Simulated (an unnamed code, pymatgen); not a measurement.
# What does HfB₄W look like in a diffractometer?

Space group P6/mmm (no. 191), a = 3.0926 Å, c = 6.6223 Å.

| site | atom | x | y | z |
| --- | --- | --- | --- | --- |
| 1b | W | 0 | 0 | 1/2 |
| 1a | Hf | 0 | 0 | 0 |
| 4h | B | 2/3 | 1/3 | 0.2568 |

The structure is made up (other elements in a known structure type) and was relaxed with DFT (PBEsol) in that symmetry; it need not be stable.

Give the powder pattern for neutrons of λ = 1.622 Å (absorption by B left out), 2θ from 5° to 90° (lines of intensity 1 or more; no thermal factor).

```csv
2θ (°),d (Å),I,hkl
14.069,6.6223,1.1,001
28.355,3.3112,5.5,002
38.129,2.4829,2.8,101
43.110,2.2074,1.1,003
45.842,2.0824,100.0,102
58.663,1.6556,23.3,004
63.265,1.5463,63.6,110
70.738,1.4011,7.0,112
79.636,1.2665,2.5,113
81.576,1.2415,43.2,202
86.173,1.1872,2.0,105
```

The strongest lines are 102 at 45.84°, 110 at 63.27° and 202 at 81.58°. These are simulated lines (pymatgen; kinematic powder neutron diffraction, constant wavelength, bound coherent scattering lengths of natural elements, Lorentz factor 1/(sin² θ cos θ), nuclear scattering alone).

Intensity goes as |F|² × multiplicity × Lorentz factor, with F = Σ b exp(−B s²) × Σ exp 2πi(hx + ky + lz) over the elements, s = sin θ/λ (b in fm):

| hkl | s (Å⁻¹) | W: b·T × phase sum | Hf: b·T × phase sum | B: b·T × phase sum | abs F | m | L | I |
| --- | --- | --- | --- | --- | --- | --- | --- | --- |
| 102 | 0.240 | 4.86 × (1.00) | 7.70 × (1.00) | 5.30 × (1.99) | 23.1 | 12 | 7.2 | 100.0 |
| 001 | 0.076 | 4.86 × (-1.00) | 7.70 × (1.00) | 5.30 × (-0.17) | 1.9 | 2 | 67.2 | 1.1 |
| 202 | 0.403 | 4.86 × (1.00) | 7.70 × (1.00) | 5.30 × (1.99) | 23.1 | 12 | 3.1 | 43.2 |

For 102, |F| is 68 % of what all atoms in phase would give; for 001 it is 6 %.

Run times and hardware (HfB4W), all on 4 threads of AMD EPYC 9B45 (Zen 5), shared host:

| program | run | level | atoms | k-mesh | cutoff | wall time |
| --- | --- | --- | --- | --- | --- | --- |
| pymatgen | neutron powder pattern | – | – | – | – | 0.78 s |
| unnamed code | cell relaxation | PBEsol | 6 | 10×10×4 | 420 eV | 3.6 s |

[Logs are printed without paths, hosts, clocks, repeated set-up lines and the standing remarks that a program may print on its own settings, such as how far it seeks lower states.]

[A formula made up here can match a known compound.]
